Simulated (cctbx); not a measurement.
# Reading a Patterson map

Space group I4/mmm (no. 139), a = 3.8250 Å, b = 3.8250 Å, c = 14.0270 Å, α = 90.00°, β = 90.00°, γ = 90.00°, content Sn4 Nb4 Mn4.

The data are simulated with cctbx, not measured: Mo Kα, λ = 0.71073 Å, to d = 0.84 Å, 95 % of the full sphere, strongest reflection 5000 counts, noise from counting, a 6 % proportional error and a noise floor of 2 counts (s.d.); no absorption.

Patterson synthesis, origin scaled to 1000:

```text
Patterson group I 4/m m m
      u       v       w   height  length (A)
  0.000   0.000   0.000   1000.0     0.00
  0.000   0.000   0.464    438.2     6.50
  0.000   0.000   0.210    428.4     2.95
  0.000   0.500   0.142    334.8     2.77
  0.000   0.000   0.333    143.6     4.68
  0.000   0.316   0.000     21.4     1.21
  0.071   0.238   0.064     13.9     1.31
  0.102   0.252   0.404     11.9     5.77
  0.000   0.000   0.094      9.5     1.32
  0.000   0.263   0.192      7.7     2.87
  0.000   0.303   0.473      6.7     6.73
  0.130   0.212   0.133      6.7     2.10
  0.157   0.157   0.063      5.9     1.22
  0.000   0.270   0.269      4.4     3.92
```

**Question.** Which atom pairs make the peaks, and where is the heaviest atom?

A peak at u stands for all pairs with xi − xj = u, with weight Σ ZiZj against Σ Z² = 19224 at the origin. Peak heights follow these weights only roughly, since form factors, motion and series ripples differ, all vectors within 0.55 Å of a peak are counted as merged into it though the farther ones add only part of their weight, and F(000) is left out, which lowers the whole map:

| u | v | w | shortest length (Å) | height | 1000 ΣZiZj/ΣZ² | pairs in the cell |
| --- | --- | --- | --- | --- | --- | --- |
| 0.000 | 0.000 | 0.464 | 2.75 | 438 | 557 | 4 × Sn–Nb, 4 × Mn–Mn |
| 0.000 | 0.000 | 0.210 | 2.95 | 428 | 427 | 4 × Sn–Nb |
| 0.000 | 0.500 | 0.142 | 2.76 | 335 | 473 | 4 × Sn–Mn, 4 × Nb–Mn |
| 0.000 | 0.000 | 0.333 | 3.58 | 144 | 175 | 2 × Nb–Nb |

The table stops at ten peaks or at a height of 45, below which ripples compete. In the model behind the data Sn, the heaviest element, has 1 independent site: (1/2, 1/2, 0.3713), up to an allowed shift of origin. No listed peak is a Sn–Sn vector, so the position follows from the cell content and the cross vectors. The whole model:

```csv
atom,mult.,x,y,z,Ueq (Å²)
Sn1,4,1/2,1/2,0.3713,0.0052
Nb1,4,1/2,1/2,0.1674,0.0052
Mn1,4,0,1/2,0,0.0042
```

The model is made up (kin elements in a known structure type, no relaxation), so it says nothing on whether the phase exists.

The run (cctbx, Patterson map, MnNbSn) took 0.24 s on 1 thread of Arm Neoverse V2, shared host.

[Logs are printed without paths, hosts, clocks, repeated set-up lines and the standing remarks that a program may print on its own settings, such as how far it seeks lower states.]
